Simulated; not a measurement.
# Al/BaSnO3/FeCo: conductance against the thickness of the layer, part 3 of 3

How fast does the current through Al/BaSnO3/FeCo fall with each added layer? The lower electrode is Al fcc(001) sqrt2 x sqrt2, the upper one FeCo B2(001) sqrt2 x sqrt2; the barrier is BaSnO3 perovskite(001) (SnO2 and BaO faces). In the first transport cell, after relaxation, the nearest pair of electrode and barrier is Al–O at 1.86 Å, along the normal, at the lower face and Co–O at 2.91 Å, along the normal, at the upper one. A cell of one octahedron a layer forbids their tilts. All share a net of side 4.19 Å, which strains the lower electrode by +3.7 %, the upper one by +4.3 % and the barrier by +0.0 %, against typed lattice constants near PBE's. The first steps treat the bulk electrodes alone.

PBE DFT, plane waves, PAW files (the session's first sound run).

So far. Step 8 (Conductance, atomic planes in the barrier 6, gap …): G = 5.7e12 S/m² (1/G = 0.174 Ω µm²), 0.53 times the step before of this kind, a change inside the error estimates. The largest error estimate is 95 %, from the leads' potential steps. In the worse lead the potential repeats within 28 meV, which the program flags as too much for a lead, so G carries that doubt. Step 10 (Decay with thickness): From the end points alone, β = ln(1.77e+13 / 5.75e+12) / 8.37 Å = 1.12 / 8.37 Å = 0.13 Å⁻¹.

## 12. A repeat with changed settings, 53 atoms

This step: PBE DFT, plane waves, PAW files; ballistic transmission by layer matching between semi-infinite leads; changed: output.transmission.e_range = [-0.1, 0.1], output.transmission.de = 0.035.

System of this step: Al/BaSnO3/FeCo. The cell holds 53 atoms: 22 Al, 3 O, 1 Sn, 1 Ba, 14 Co and 12 Fe. Its edges and angles: a = 4.190 Å, b = 4.190 Å, c = 56.893 Å, α = 90.0°, β = 90.0°, γ = 90.0°. Regions: left electrode, 22 atoms (22 Al); barrier, 5 atoms (3 O, 1 Sn and 1 Ba); right electrode, 26 atoms (14 Co and 12 Fe). Vacuum lies along c.

This run repeats an earlier one, its twin (the conductance run, 2 atomic planes between the electrodes), with two settings changed (output.transmission.e_range, output.transmission.de; files written aside). It is meant to test what the energy window and step decide. Where the input is shown as a difference, that is against the step before, not the twin.

input.yaml

```yaml
crystal:
  lattice:
    - [4.19, 0.0, 0.0]
    - [0.0, 4.19, 0.0]
    - [0.0, 0.0, 56.8932975945]
  atoms:
    - { symbol: Al, position: [0.0, 0.0, 0.12303734] }
    - { symbol: Al, position: [0.5, 0.5, 0.12303734] }
    - { symbol: Al, position: [0.5, 0.0, 0.1575661728] }
    - { symbol: Al, position: [0.0, 0.5, 0.1575661728] }
    - { symbol: Al, position: [0.0, 0.0, 0.1920950056] }
    - { symbol: Al, position: [0.5, 0.5, 0.1920950056] }
    - { symbol: Al, position: [0.5, 0.0, 0.2266238383] }
    - { symbol: Al, position: [0.0, 0.5, 0.2266238383] }
[... 41 atom lines left out ...]
    - { symbol: Fe, position: [0.5, 0.5, 0.853008889], spin: 2.4 }
    - { symbol: Fe, position: [0.0, 0.0, 0.853008889], spin: 2.4 }
    - { symbol: Co, position: [0.0, 0.5, 0.87696266], spin: 1.7 }
    - { symbol: Co, position: [0.5, 0.0, 0.87696266], spin: 1.7 }
magnetization:
  spin_polarized: true
kpoints:
  mp_grid: { grid: [6, 6, 1] }
scf:
  occupations: { method: fermi_dirac, width: 0.1 }
  max_iter: 150
hamiltonian:
  xc: pbe
output:
  transmission:
    kmesh: [18, 18]
    e_range: [-0.1, 0.1]
    de: 0.035
    leads: [[8, 10], [39, 43]]
```

Started as:

```console
$ dft run input.yaml --threads 8 --pin off --max-ram 40960MiB --backend cuda --events-out ev --progress --plain --runs-dir out
```

It took 39 s on 1 × NVIDIA GB200 with 8 threads of Arm Neoverse V2, shared host; peak memory 2.1 GiB; 4.1 min of CPU time.

This step gave:

```
free energy                                : -151030.3192 eV
Fermi energy                               : 8.252 eV
total moment                               : 57.63 μB
absolute moment                            : 61.42 μB
transmission at the Fermi level, spin up   : 0.04188
transmission at the Fermi level, spin down : 0.03001
potential step in the lower lead           : 28.8 meV
```

Each spin. The transmission, zone mean by energy, zero at the Fermi level:

| energy (eV) | transmission, up | transmission, down |
| --- | --- | --- |
| -0.1000 | 0.0483 | 0.0069 |
| -0.0650 | 0.0457 | 0.00696 |
| -0.0300 | 0.0407 | 0.0146 |
| 0.0050 | 0.0419 | 0.0300 |
| 0.0400 | 0.052 | 0.0990 |
| 0.0750 | 0.0507 | 0.0493 |

Each spin. The open channels, zone mean by energy, zero at the Fermi level:

```csv
energy (eV),"lower lead, up","upper lead, up","lower lead, down","upper lead, down"
-0.1000,3.45,2.19,3.45,1.60
-0.0650,3.49,2.19,3.49,1.68
-0.0300,3.47,2.13,3.47,2.02
0.0050,3.42,2.19,3.42,2.12
0.0400,3.42,2.22,3.42,2.43
0.0750,3.42,2.22,3.42,2.60
```

Transmission over k1 and k2. At 0.0050 eV from the Fermi level, spin up.

Values, 12 rows by 16 columns, each cell a mean:
```
0.079 0.074 0.054 0.032 0.030 0.035 0.033 0.015 0.017 0.017 0.033 0.035 0.029 0.034 0.056 0.076
0.036 0.045 0.057 0.076 0.097 0.086 0.067 0.056 0.012 0.057 0.069 0.087 0.098 0.071 0.057 0.043
0.011 0.024 0.074 0.071 0.004 0.005 0.007 0.063 0.081 0.056 0.007 0.005 0.004 0.084 0.066 0.020
0.006 0.026 0.088 0.048 0.008 0.020 0.014 0.019 0.020 0.018 0.016 0.019 0.007 0.057 0.088 0.017
0.003 0.021 0.057 0.050 0.025 0.014 0.029 0.073 0.084 0.068 0.027 0.015 0.027 0.053 0.056 0.016
0.004 0.015 0.021 0.060 0.062 0.020 0.062 0.095 0.158 0.093 0.056 0.022 0.070 0.051 0.021 0.015
0.002 0.015 0.051 0.063 0.040 0.017 0.044 0.081 0.092 0.077 0.040 0.018 0.045 0.063 0.049 0.011
0.005 0.026 0.079 0.042 0.010 0.020 0.014 0.032 0.036 0.030 0.016 0.019 0.009 0.049 0.080 0.018
0.010 0.026 0.080 0.063 0.003 0.009 0.010 0.045 0.055 0.040 0.010 0.008 0.003 0.075 0.075 0.020
0.020 0.032 0.059 0.087 0.078 0.057 0.045 0.070 0.043 0.067 0.046 0.059 0.081 0.086 0.055 0.030
0.070 0.067 0.057 0.039 0.045 0.062 0.051 0.027 0.016 0.030 0.053 0.061 0.041 0.041 0.058 0.068
0.082 0.082 0.049 0.020 0.011 0.007 0.006 0.002 0.008 0.003 0.006 0.007 0.012 0.021 0.053 0.085
```
Columns: k1 (b1) from -0.5 to 0.444; rows upwards: k2 (b2) from -0.5 to 0.444.

Transmission over k1 and k2. At 0.0050 eV from the Fermi level, spin dn; zeros and values more than six decades under the largest are shown at that floor.

log10 of the mean of each cell. Values, 12 rows by 16 columns:
```
-1.0 -1.2 -1.8 -2.7 -2.7 -2.9 -3.2 -1.8 -1.6 -1.8 -3.2 -2.8 -2.7 -2.7 -1.8 -1.2
-1.9 -2.0 -2.4 -2.5 -2.7 -3.1 -3.8 -2.5 -1.7 -2.6 -3.8 -3.0 -2.6 -2.5 -2.4 -2.0
-2.9 -2.8 -2.5 -2.9 -3.4 -4.6 -1.7 -1.5 -2.3 -1.5 -1.8 -4.6 -3.3 -2.8 -2.5 -2.8
-3.1 -2.9 -2.9 -3.6 -4.8 -2.1 -0.5 -1.0 -2.0 -0.9 -0.5 -2.2 -4.7 -3.5 -2.8 -3.0
-1.9 -2.1 -2.7 -3.5 -1.3 -0.5 -0.8 -1.8 -2.5 -1.6 -0.7 -0.6 -1.4 -3.4 -2.7 -2.1
-1.8 -1.7 -1.6 -2.4 -1.7 -1.7 -2.2 -2.4 -2.7 -2.4 -2.1 -1.6 -1.8 -2.4 -1.6 -1.7
-1.7 -1.8 -2.5 -3.2 -1.3 -0.7 -1.0 -2.0 -2.5 -1.8 -0.9 -0.8 -1.4 -3.1 -2.4 -1.8
-2.8 -3.1 -3.5 -4.2 -1.9 -0.8 -0.4 -1.1 -2.2 -0.9 -0.4 -0.9 -2.0 -4.1 -3.4 -3.1
-2.9 -2.7 -2.5 -3.0 -3.7 -4.9 -1.4 -1.2 -2.0 -1.2 -1.5 -4.9 -3.6 -3.0 -2.5 -2.8
-2.6 -2.7 -2.6 -2.5 -2.9 -3.5 -4.3 -3.0 -2.3 -3.0 -4.2 -3.4 -2.9 -2.5 -2.6 -2.7
-1.2 -1.4 -2.0 -2.7 -2.5 -2.8 -3.3 -1.9 -1.5 -2.0 -3.3 -2.8 -2.6 -2.7 -1.9 -1.3
-0.9 -1.0 -1.7 -2.7 -2.9 -3.1 -2.6 -1.6 -1.9 -1.6 -2.7 -3.1 -2.9 -2.6 -1.6 -1.0
```
Columns: k1 (b1) from -0.5 to 0.444; rows upwards: k2 (b2) from -0.5 to 0.444.

The transmission at the Fermi level, both spins, is 0.0719 against 0.0713 in the twin: no change within 1 %, at 0.33 times the CPU time.

## 13. What came out

| Property | Result |
| --- | --- |
| 1/G at 7.23 Å gap | 0.0565 Ω um² |
| 1/G at 15.6 Å gap | 0.174 Ω um² |
| decay constant β | 0.13 Å⁻¹ |

What this shows: A fit of ln G against d gives β = 0.13 Å⁻¹, and step by step the slopes are 0.12 and 0.15 Å⁻¹. G changes little with thickness, so the layer is hardly a tunnel barrier here. A transmission of 0.053 across 11 Å is too high for tunnelling deep in a gap, so the spacer works as a low barrier at best. The program's largest error estimate on these conductances is 96 %, from the leads' potential steps, in the run that gave 1.1e13 S/m², so that value may be off by a large factor, and what is derived from it shares the doubt. In 3 of these 3 runs a lead's potential steps by more than 25 meV, which the program flags as too much. No spin-orbit coupling, phonons, disorder or image charges enter; the interfaces are ordered, one cell wide and lattice-matched by strain. Semilocal gaps are too small, which can bring a band edge of the barrier nearer to the Fermi level than it is.

[Logs are printed without paths, hosts, clocks, repeated set-up lines and the standing remarks that a program may print on its own settings, such as how far it seeks lower states.]

[Hosts, paths, dates, database ids (printed as entryN), source tags and the programs' standing remarks are cut or masked in the printed files.]
